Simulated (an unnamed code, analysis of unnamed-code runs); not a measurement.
# Preparing AlN (P6_3mc) as a host crystal, part 2 of 3

Aim: the runs on the perfect crystal AlN (P6_3mc) that a defect calculation needs first.

unnamed code; plane-wave PAW DFT, PBEsol; relaxation of the defect-free supercell from its symmetric sites (the session's first sound run).

So far: Set-up; Defect free supercell relaxed from its symmetric sites.

## Step 3: Defect free supercell relaxed from displaced atoms

This step: plane-wave PAW DFT, PBEsol; relaxation of the defect-free supercell from random displacements, a test of the host's stability (unnamed code).

Input file pristine.rattled/input.yaml:

```yaml
crystal:
  lattice:
    - [9.3414478983, 5.3932874587, 0.0]
    - [-9.3414478983, 5.3932874587, 0.0]
    - [0.0, 0.0, 9.9670572]
  atoms:
    - { symbol: Al, position: [0.0, 0.1666666666, 0.24849975] }
    - { symbol: Al, position: [0.1666666666, 0.0, 0.24849975] }
    - { symbol: Al, position: [0.3333333334, 0.3333333334, 0.24849975] }
    - { symbol: Al, position: [0.0, 0.3333333334, 0.49849975] }
    - { symbol: Al, position: [0.1666666666, 0.1666666666, 0.49849975] }
    - { symbol: Al, position: [0.3333333334, 0.0, 0.49849975] }
    - { symbol: "N", position: [0.0, 0.3333333334, 0.18950025] }
    - { symbol: "N", position: [0.1666666666, 0.1666666666, 0.18950025] }
    - { symbol: "N", position: [0.3333333334, 0.0, 0.18950025] }
    - { symbol: "N", position: [0.0, 0.1666666666, 0.43950025] }
    - { symbol: "N", position: [0.1666666666, 0.0, 0.43950025] }
    - { symbol: "N", position: [0.3333333334, 0.3333333334, 0.43950025] }
    - { symbol: Al, position: [0.0, 0.1666666666, 0.74849975] }
    - { symbol: Al, position: [0.1666666666, 0.0, 0.74849975] }
    - { symbol: Al, position: [0.3333333334, 0.3333333334, 0.74849975] }
    - { symbol: Al, position: [0.0, 0.3333333334, 0.99849975] }
    - { symbol: Al, position: [0.1666666666, 0.1666666666, 0.99849975] }
    - { symbol: Al, position: [0.3333333334, 0.0, 0.99849975] }
    - { symbol: "N", position: [0.0, 0.3333333334, 0.68950025] }
    - { symbol: "N", position: [0.1666666666, 0.1666666666, 0.68950025] }
    - { symbol: "N", position: [0.3333333334, 0.0, 0.68950025] }
    - { symbol: "N", position: [0.0, 0.1666666666, 0.93950025] }
    - { symbol: "N", position: [0.1666666666, 0.0, 0.93950025] }
    - { symbol: "N", position: [0.3333333334, 0.3333333334, 0.93950025] }
    - { symbol: Al, position: [0.0, 0.6666666666, 0.24849975] }
    - { symbol: Al, position: [0.1666666666, 0.5, 0.24849975] }
    - { symbol: Al, position: [0.3333333334, 0.8333333333, 0.24849975] }
    - { symbol: Al, position: [0.0, 0.8333333333, 0.49849975] }
    - { symbol: Al, position: [0.1666666666, 0.6666666666, 0.49849975] }
    - { symbol: Al, position: [0.3333333334, 0.5, 0.49849975] }
    - { symbol: "N", position: [0.0, 0.8333333333, 0.18950025] }
    - { symbol: "N", position: [0.1666666666, 0.6666666666, 0.18950025] }
    - { symbol: "N", position: [0.3333333334, 0.5, 0.18950025] }
    - { symbol: "N", position: [0.0, 0.6666666666, 0.43950025] }
    - { symbol: "N", position: [0.1666666666, 0.5, 0.43950025] }
    - { symbol: "N", position: [0.3333333334, 0.8333333333, 0.43950025] }
    - { symbol: Al, position: [0.0, 0.6666666666, 0.74849975] }
    - { symbol: Al, position: [0.1666666666, 0.5, 0.74849975] }
    - { symbol: Al, position: [0.3333333334, 0.8333333333, 0.74849975] }
    - { symbol: Al, position: [0.0, 0.8333333333, 0.99849975] }
    - { symbol: Al, position: [0.1666666666, 0.6666666666, 0.99849975] }
    - { symbol: Al, position: [0.3333333334, 0.5, 0.99849975] }
    - { symbol: "N", position: [0.0, 0.8333333333, 0.68950025] }
    - { symbol: "N", position: [0.1666666666, 0.6666666666, 0.68950025] }
    - { symbol: "N", position: [0.3333333334, 0.5, 0.68950025] }
    - { symbol: "N", position: [0.0, 0.6666666666, 0.93950025] }
    - { symbol: "N", position: [0.1666666666, 0.5, 0.93950025] }
    - { symbol: "N", position: [0.3333333334, 0.8333333333, 0.93950025] }
    - { symbol: Al, position: [0.5, 0.1666666666, 0.24849975] }
    - { symbol: Al, position: [0.6666666666, 0.0, 0.24849975] }
    - { symbol: Al, position: [0.8333333333, 0.3333333334, 0.24849975] }
    - { symbol: Al, position: [0.5, 0.3333333334, 0.49849975] }
    - { symbol: Al, position: [0.6666666666, 0.1666666666, 0.49849975] }
    - { symbol: Al, position: [0.8333333333, 0.0, 0.49849975] }
    - { symbol: "N", position: [0.5, 0.3333333334, 0.18950025] }
    - { symbol: "N", position: [0.6666666666, 0.1666666666, 0.18950025] }
    - { symbol: "N", position: [0.8333333333, 0.0, 0.18950025] }
    - { symbol: "N", position: [0.5, 0.1666666666, 0.43950025] }
    - { symbol: "N", position: [0.6666666666, 0.0, 0.43950025] }
    - { symbol: "N", position: [0.8333333333, 0.3333333334, 0.43950025] }
    - { symbol: Al, position: [0.5, 0.1666666666, 0.74849975] }
    - { symbol: Al, position: [0.6666666666, 0.0, 0.74849975] }
    - { symbol: Al, position: [0.8333333333, 0.3333333334, 0.74849975] }
    - { symbol: Al, position: [0.5, 0.3333333334, 0.99849975] }
    - { symbol: Al, position: [0.6666666666, 0.1666666666, 0.99849975] }
    - { symbol: Al, position: [0.8333333333, 0.0, 0.99849975] }
    - { symbol: "N", position: [0.5, 0.3333333334, 0.68950025] }
    - { symbol: "N", position: [0.6666666666, 0.1666666666, 0.68950025] }
    - { symbol: "N", position: [0.8333333333, 0.0, 0.68950025] }
    - { symbol: "N", position: [0.5, 0.1666666666, 0.93950025] }
    - { symbol: "N", position: [0.6666666666, 0.0, 0.93950025] }
    - { symbol: "N", position: [0.8333333333, 0.3333333334, 0.93950025] }
    - { symbol: Al, position: [0.5, 0.6666666666, 0.24849975] }
    - { symbol: Al, position: [0.6666666666, 0.5, 0.24849975] }
    - { symbol: Al, position: [0.8333333333, 0.8333333333, 0.24849975] }
    - { symbol: Al, position: [0.5, 0.8333333333, 0.49849975] }
    - { symbol: Al, position: [0.6666666666, 0.6666666666, 0.49849975] }
    - { symbol: Al, position: [0.8333333333, 0.5, 0.49849975] }
    - { symbol: "N", position: [0.5, 0.8333333333, 0.18950025] }
    - { symbol: "N", position: [0.6666666666, 0.6666666666, 0.18950025] }
    - { symbol: "N", position: [0.8333333333, 0.5, 0.18950025] }
    - { symbol: "N", position: [0.5, 0.6666666666, 0.43950025] }
    - { symbol: "N", position: [0.6666666666, 0.5, 0.43950025] }
    - { symbol: "N", position: [0.8333333333, 0.8333333333, 0.43950025] }
    - { symbol: Al, position: [0.5, 0.6666666666, 0.74849975] }
    - { symbol: Al, position: [0.6666666666, 0.5, 0.74849975] }
    - { symbol: Al, position: [0.8333333333, 0.8333333333, 0.74849975] }
    - { symbol: Al, position: [0.5, 0.8333333333, 0.99849975] }
    - { symbol: Al, position: [0.6666666666, 0.6666666666, 0.99849975] }
    - { symbol: Al, position: [0.8333333333, 0.5, 0.99849975] }
    - { symbol: "N", position: [0.5, 0.8333333333, 0.68950025] }
    - { symbol: "N", position: [0.6666666666, 0.6666666666, 0.68950025] }
    - { symbol: "N", position: [0.8333333333, 0.5, 0.68950025] }
    - { symbol: "N", position: [0.5, 0.6666666666, 0.93950025] }
    - { symbol: "N", position: [0.6666666666, 0.5, 0.93950025] }
    - { symbol: "N", position: [0.8333333333, 0.8333333333, 0.93950025] }
basis:
  ecutwfc: 420
  xc_grid: 2
hamiltonian:
  xc: pbesol
kpoints:
  mp_grid: { grid: [1, 1, 1] }
scf:
  occupations: { method: fermi_dirac, width: 0.01 }
  max_iter: 80
output:
  forces: true
relax:
  f_tol: 0.01
  max_steps: 120
  random_displacement: { amplitude: 0.08, seed: 57 }
checkpoint:
  write: "../pristine.rattled.run"
  compress: false
  write_wavefunctions: false
  write_every: 100000
```

Run with:

```sh
$ dft run input.yaml --threads 4 --pin off --max-ram 7536MiB --backend cpu --events-out ev --progress --plain --runs-dir out
```

Numbers of over 12 decimals in the logs are rounded to 6 here.

Output:

```text
[...]
Crystal: 96 atoms, lattice volume = 1004.303 Å³
Basis set: ecut = 420 eV, 19593 PW (Γ), exchange–correlation on 150×150×144 points (8 copies of the dense FFT grid, shifted against one another)
Bands: 288, of which v1, the nominal top of the filled ones, is band 192 counted from 1 (191 counted from 0)
Symmetry: 1 space group operations
k-points: 1
[...]
SCF iter   1: F=—  HF=-43478.987022 eV  |F-HF|=—  |Δ(HF+E_count)|=         —  Δρ=9.92e-3  dr2=1.05e0  ethr=1.77e-3  ⟨swp⟩=6.0  Hψ=1326  notcnv=0  defer=43
[...]
SCF iter   6: F=-43478.672292 eV  HF=-43478.672292 eV  |F-HF|=1.99e-7  |Δ(HF+E_count)|=   5.66e-6  Δρ=1.42e-5  dr2=2.03e-6  ethr=6.51e-10  ⟨swp⟩=2.0  Hψ=963  notcnv=0
SCF 1 converged in 6 iterations: F = -43478.672292 eV  dr2 = 2.03e-6
[...]
relax step   1: F+E_penalty+E_count = -43478.67229226 eV  Δ(F+E_penalty+E_count) = +0.000e0 eV  max|allowed force component| = 4.087e0 eV/Å  Δτ_max = 0.0000 Å  (6 SCF iters, dr2 threshold 2.50e-6 eV, accepted)
[... the SCF cycles and remarks between the steps are left out from here to the last step ...]
relax step   2: F+E_penalty+E_count = -43483.31162023 eV  Δ(F+E_penalty+E_count) = -4.639e0 eV  max|allowed force component| = 1.996e0 eV/Å  Δτ_max = 0.0872 Å  (6 SCF iters, dr2 threshold 1.00e-4 eV, accepted)
relax step   3: F+E_penalty+E_count = -43485.51450701 eV  Δ(F+E_penalty+E_count) = -2.203e0 eV  max|allowed force component| = 2.469e-2 eV/Å  Δτ_max = 0.0792 Å  (6 SCF iters, dr2 threshold 1.00e-4 eV, accepted)
relax step   4: F+E_penalty+E_count = -43485.51451212 eV  Δ(F+E_penalty+E_count) = -5.107e-6 eV  max|allowed force component| = 2.466e-2 eV/Å  Δτ_max = 0.0000 Å  (4 SCF iters, accepted)
SCF iter   1: F=—  HF=-43485.517583 eV  |F-HF|=—  |Δ(HF+E_count)|=         —  Δρ=1.62e-4  dr2=2.85e-4  ethr=1.67e-6  ⟨swp⟩=2.0  Hψ=540  notcnv=0  defer=87
[...]
SCF iter   5: F=-43485.514994 eV  HF=-43485.514994 eV  |F-HF|=1.26e-8  |Δ(HF+E_count)|=   1.43e-8  Δρ=1.48e-6  dr2=2.21e-8  ethr=2.60e-11  ⟨swp⟩=3.0  Hψ=676  notcnv=0
SCF 5 converged in 5 iterations: F = -43485.514994 eV  dr2 = 2.21e-8
relax step   5: F+E_penalty+E_count = -43485.51499431 eV  Δ(F+E_penalty+E_count) = -4.822e-4 eV  max|allowed force component| = 4.677e-4 eV/Å  Δτ_max = 0.0025 Å  (5 SCF iters, accepted)
SCF converged after 5 iterations
Free energy (F): -43485.514994 eV
[...]
Internal energy: -43485.514994 eV  (E = F + TS)
E sigma→0 (E₀):  -43485.514994 eV
Fermi energy:    9.094090 eV
[...]
--- Forces (eV/Å), atoms counted from 1 ---
  atom   1  Al    -0.00008883    -0.00003122     0.00004577
  atom   2  Al     0.00011319    -0.00024714     0.00015541
  atom   3  Al     0.00017741     0.00012517    -0.00035853
  atom   4  Al    -0.00019892    -0.00005058     0.00006910
  atom   5  Al     0.00012078     0.00009536    -0.00009589
  atom   6  Al    -0.00007775    -0.00004016    -0.00020671
  atom   7  N      0.00002188     0.00004598    -0.00023175
  atom   8  N      0.00005332     0.00003186     0.00007307
  atom   9  N     -0.00004479     0.00009021     0.00003968
  atom  10  N      0.00005948     0.00012947     0.00001651
  atom  11  N      0.00005586    -0.00010373     0.00015698
  atom  12  N      0.00014904     0.00016251    -0.00014074
  atom  13  Al    -0.00004349    -0.00004288    -0.00009140
  atom  14  Al    -0.00014763    -0.00007735    -0.00016889
  atom  15  Al     0.00008095    -0.00024232    -0.00023311
  atom  16  Al     0.00001763     0.00006409    -0.00001918
  atom  17  Al     0.00005795    -0.00001991    -0.00030562
  atom  18  Al    -0.00010711    -0.00000493     0.00018512
  atom  19  N      0.00002986    -0.00002302     0.00002641
  atom  20  N     -0.00003090     0.00004026     0.00023102
  atom  21  N     -0.00013287     0.00004327     0.00009763
  atom  22  N      0.00017013    -0.00015995     0.00004339
  atom  23  N     -0.00006484     0.00004385    -0.00009197
  atom  24  N     -0.00007908     0.00005901    -0.00006586
  atom  25  Al    -0.00009840     0.00003685     0.00001758
  atom  26  Al     0.00000708     0.00001789     0.00013035
  atom  27  Al     0.00007968    -0.00001017     0.00019842
  atom  28  Al    -0.00008968     0.00014957     0.00005699
  atom  29  Al    -0.00008954     0.00009200     0.00000099
  atom  30  Al     0.00001305     0.00004332    -0.00046679
  atom  31  N      0.00009249     0.00012165     0.00001128
  atom  32  N      0.00010161    -0.00019021     0.00003056
  atom  33  N     -0.00037777    -0.00012631    -0.00005962
  atom  34  N     -0.00013024     0.00015499     0.00018468
  atom  35  N      0.00017146    -0.00008729     0.00010972
  atom  36  N      0.00006507     0.00009495    -0.00009755
  atom  37  Al    -0.00000662    -0.00011092     0.00005124
  atom  38  Al     0.00001493     0.00015868    -0.00023592
  atom  39  Al     0.00022519    -0.00000799     0.00016963
  atom  40  Al     0.00006876    -0.00009515     0.00001458
  atom  41  Al    -0.00000644     0.00005165    -0.00000955
  atom  42  Al    -0.00009162    -0.00017974    -0.00000427
  atom  43  N     -0.00009086     0.00003814     0.00027704
  atom  44  N     -0.00004806     0.00008617    -0.00011256
  atom  45  N     -0.00003392    -0.00000338     0.00011307
  atom  46  N      0.00004991     0.00001927     0.00017048
  atom  47  N      0.00005697     0.00003549    -0.00011004
  atom  48  N     -0.00005606     0.00000970     0.00001362
  atom  49  Al    -0.00008200     0.00012047     0.00000887
  atom  50  Al    -0.00004915     0.00008485     0.00025090
  atom  51  Al     0.00020178    -0.00021412     0.00021192
  atom  52  Al    -0.00002449    -0.00015634    -0.00004514
  atom  53  Al     0.00004470     0.00003905    -0.00000653
  atom  54  Al     0.00010284     0.00010696    -0.00019720
  atom  55  N      0.00007944     0.00008405    -0.00018966
  atom  56  N      0.00010329     0.00001062     0.00018569
  atom  57  N     -0.00002612     0.00001462    -0.00000430
  atom  58  N     -0.00003074     0.00003498     0.00024105
  atom  59  N     -0.00018565    -0.00009664     0.00022554
  atom  60  N     -0.00007717     0.00004338    -0.00009249
  atom  61  Al     0.00008684    -0.00008376     0.00004865
  atom  62  Al     0.00000314     0.00016129     0.00017070
  atom  63  Al    -0.00003823     0.00004036    -0.00006524
  atom  64  Al    -0.00011232    -0.00009066    -0.00027324
  atom  65  Al     0.00002080    -0.00020656     0.00005190
  atom  66  Al    -0.00010117    -0.00009590     0.00019978
  atom  67  N      0.00005906    -0.00001769     0.00020330
  atom  68  N     -0.00009680     0.00000584    -0.00007722
  atom  69  N     -0.00004411    -0.00004031    -0.00015167
  atom  70  N     -0.00003243    -0.00006438    -0.00002082
  atom  71  N      0.00002201     0.00003552     0.00012186
  atom  72  N     -0.00016078     0.00001486     0.00010918
  atom  73  Al    -0.00000604     0.00001256    -0.00005068
  atom  74  Al    -0.00012140    -0.00004968     0.00002021
  atom  75  Al    -0.00000601    -0.00002122     0.00003353
  atom  76  Al     0.00008491    -0.00013298     0.00037101
  atom  77  Al    -0.00009053    -0.00012079    -0.00024868
  atom  78  Al     0.00017151    -0.00015339    -0.00026345
  atom  79  N      0.00005983     0.00013727    -0.00017676
  atom  80  N     -0.00000129    -0.00010447    -0.00016513
  atom  81  N     -0.00005230     0.00023299     0.00011389
  atom  82  N     -0.00007467     0.00000386    -0.00004601
  atom  83  N      0.00011379    -0.00003969     0.00012379
  atom  84  N     -0.00005207    -0.00011809    -0.00009920
  atom  85  Al     0.00000951    -0.00007785    -0.00013859
  atom  86  Al     0.00016602     0.00024174    -0.00018168
  atom  87  Al    -0.00002634    -0.00000200     0.00015802
  atom  88  Al     0.00002190     0.00023600    -0.00006073
  atom  89  Al     0.00005218    -0.00000114    -0.00001257
  atom  90  Al     0.00000540     0.00018211     0.00006964
  atom  91  N      0.00004659    -0.00003834     0.00020125
  atom  92  N      0.00002422    -0.00004374     0.00001649
  atom  93  N      0.00000899     0.00015458     0.00028607
  atom  94  N      0.00000965    -0.00017472    -0.00032150
  atom  95  N      0.00007318     0.00000502    -0.00002316
  atom  96  N      0.00002767    -0.00002002    -0.00000877
  max |Σ_I F_I| component: 8.72e-5 eV/Å
--- Relaxed structure (5 steps of the walk, 5 accepted, 0 SCFs on fresh bases) ---
  F+E_penalty+E_count = -43485.51499431 eV   max|allowed force component| = 4.677e-4 eV/Å
  atoms:
    - { symbol: Al, position: [-0.000218, 0.166745, 0.249014] }
    - { symbol: Al, position: [0.166451, 8.100795633818325e-5, 0.249011] }
    - { symbol: Al, position: [0.333115, 0.333412, 0.249021] }
    - { symbol: Al, position: [-0.000215, 0.333413, 0.499012] }
    - { symbol: Al, position: [0.166447, 0.166744, 0.499015] }
    - { symbol: Al, position: [0.333117, 7.980026088363901e-5, 0.499013] }
    - { symbol: N, position: [-0.000216, 0.333413, 0.190092] }
    - { symbol: N, position: [0.166450, 0.166747, 0.190091] }
    - { symbol: N, position: [0.333117, 7.880712307731241e-5, 0.190086] }
    - { symbol: N, position: [-0.000219, 0.166744, 0.440090] }
    - { symbol: N, position: [0.166451, 8.045084843773254e-5, 0.440087] }
    - { symbol: N, position: [0.333114, 0.333412, 0.440095] }
    - { symbol: Al, position: [-0.000215, 0.166747, 0.749014] }
    - { symbol: Al, position: [0.166451, 7.910757032032756e-5, 0.749015] }
    - { symbol: Al, position: [0.333118, 0.333414, 0.749017] }
    - { symbol: Al, position: [-0.000216, 0.333413, 0.999016] }
    - { symbol: Al, position: [0.166451, 0.166747, 0.999016] }
    - { symbol: Al, position: [0.333119, 7.916613476455225e-5, 0.999009] }
    - { symbol: N, position: [-0.000215, 0.333413, 0.690088] }
    - { symbol: N, position: [0.166451, 0.166746, 0.690090] }
    - { symbol: N, position: [0.333118, 7.982219040325589e-5, 0.690089] }
    - { symbol: N, position: [-0.000215, 0.166749, 0.940090] }
    - { symbol: N, position: [0.166451, 7.960733213831228e-5, 0.940091] }
    - { symbol: N, position: [0.333118, 0.333412, 0.940092] }
    - { symbol: Al, position: [-0.000217, 0.666744, 0.249011] }
    - { symbol: Al, position: [0.166452, 0.500080, 0.249012] }
    - { symbol: Al, position: [0.333115, 0.833413, 0.249012] }
    - { symbol: Al, position: [-0.000215, 0.833411, 0.499010] }
    - { symbol: Al, position: [0.166449, 0.666744, 0.499013] }
    - { symbol: Al, position: [0.333117, 0.500080, 0.499020] }
    - { symbol: N, position: [-0.000217, 0.833412, 0.190089] }
    - { symbol: N, position: [0.166450, 0.666747, 0.190087] }
    - { symbol: N, position: [0.333120, 0.500079, 0.190092] }
    - { symbol: N, position: [-0.000218, 0.666743, 0.440087] }
    - { symbol: N, position: [0.166452, 0.500080, 0.440088] }
    - { symbol: N, position: [0.333115, 0.833412, 0.440089] }
    - { symbol: Al, position: [-0.000217, 0.666745, 0.749011] }
    - { symbol: Al, position: [0.166449, 0.500078, 0.749018] }
    - { symbol: Al, position: [0.333116, 0.833412, 0.749009] }
    - { symbol: Al, position: [-0.000216, 0.833413, 0.999013] }
    - { symbol: Al, position: [0.166449, 0.666746, 0.999012] }
    - { symbol: Al, position: [0.333120, 0.500080, 0.999016] }
    - { symbol: N, position: [-0.000214, 0.833412, 0.690085] }
    - { symbol: N, position: [0.166449, 0.666743, 0.690090] }
    - { symbol: N, position: [0.333117, 0.500080, 0.690094] }
    - { symbol: N, position: [-0.000218, 0.666746, 0.940087] }
    - { symbol: N, position: [0.166451, 0.500079, 0.940093] }
    - { symbol: N, position: [0.333117, 0.833412, 0.940087] }
    - { symbol: Al, position: [0.499783, 0.166744, 0.249012] }
    - { symbol: Al, position: [0.666451, 7.930059366434428e-5, 0.249008] }
    - { symbol: Al, position: [0.833117, 0.333414, 0.249012] }
    - { symbol: Al, position: [0.499784, 0.333413, 0.499012] }
    - { symbol: Al, position: [0.666450, 0.166745, 0.499011] }
    - { symbol: Al, position: [0.833115, 7.885543608449064e-5, 0.499016] }
    - { symbol: N, position: [0.499781, 0.333412, 0.190095] }
    - { symbol: N, position: [0.666451, 0.166747, 0.190086] }
    - { symbol: N, position: [0.833117, 7.895228575754976e-5, 0.190086] }
    - { symbol: N, position: [0.499784, 0.166745, 0.440087] }
    - { symbol: N, position: [0.666452, 7.969131269380814e-5, 0.440085] }
    - { symbol: N, position: [0.833117, 0.333413, 0.440090] }
    - { symbol: Al, position: [0.499785, 0.166748, 0.749012] }
    - { symbol: Al, position: [0.666448, 7.706011006441971e-5, 0.749011] }
    - { symbol: Al, position: [0.833117, 0.333412, 0.749011] }
    - { symbol: Al, position: [0.499784, 0.333412, 0.999020] }
    - { symbol: Al, position: [0.666452, 0.166747, 0.999010] }
    - { symbol: Al, position: [0.833118, 7.980607244245652e-5, 0.999009] }
    - { symbol: N, position: [0.499783, 0.333413, 0.690088] }
    - { symbol: N, position: [0.666450, 0.166745, 0.690088] }
    - { symbol: N, position: [0.833117, 7.952668549804365e-5, 0.690092] }
    - { symbol: N, position: [0.499785, 0.166748, 0.940089] }
    - { symbol: N, position: [0.666449, 7.78703394582192e-5, 0.940088] }
    - { symbol: N, position: [0.833119, 0.333412, 0.940087] }
    - { symbol: Al, position: [0.499785, 0.666745, 0.249016] }
    - { symbol: Al, position: [0.666451, 0.500080, 0.249014] }
    - { symbol: Al, position: [0.833118, 0.833414, 0.249014] }
    - { symbol: Al, position: [0.499784, 0.833414, 0.499007] }
    - { symbol: Al, position: [0.666452, 0.666747, 0.499016] }
    - { symbol: Al, position: [0.833116, 0.500079, 0.499015] }
    - { symbol: N, position: [0.499781, 0.833411, 0.190092] }
    - { symbol: N, position: [0.666452, 0.666747, 0.190092] }
    - { symbol: N, position: [0.833115, 0.500077, 0.190086] }
    - { symbol: N, position: [0.499784, 0.666745, 0.440092] }
    - { symbol: N, position: [0.666450, 0.500081, 0.440089] }
    - { symbol: N, position: [0.833118, 0.833414, 0.440091] }
    - { symbol: Al, position: [0.499785, 0.666749, 0.749016] }
    - { symbol: Al, position: [0.666447, 0.500078, 0.749016] }
    - { symbol: Al, position: [0.833119, 0.833413, 0.749011] }
    - { symbol: Al, position: [0.499782, 0.833412, 0.999015] }
    - { symbol: Al, position: [0.666452, 0.666748, 0.999015] }
    - { symbol: Al, position: [0.833115, 0.500078, 0.999010] }
    - { symbol: N, position: [0.499783, 0.833413, 0.690085] }
    - { symbol: N, position: [0.666450, 0.666746, 0.690091] }
    - { symbol: N, position: [0.833114, 0.500078, 0.690089] }
    - { symbol: N, position: [0.499786, 0.666748, 0.940093] }
    - { symbol: N, position: [0.666448, 0.500079, 0.940092] }
    - { symbol: N, position: [0.833119, 0.833413, 0.940088] }
```

Wall time 22 s (4 threads of Arm Neoverse V2, shared host); peak memory 1.1 GiB; 83 s of CPU time.

(Part 2 of 3 ends here.)

[Logs are printed without paths, hosts, clocks, repeated set-up lines and the standing remarks that a program may print on its own settings, such as how far it seeks lower states.]

[Hosts, paths, dates, database ids (printed as entryN), source tags and the programs' standing remarks are cut or masked in the printed files.]

[Runs of the host that timed out are not shown.]

[For some hosts the program warned that the k-mesh of the response run may be too coarse for force constants and the static dielectric constant; such warnings are not always shown.]
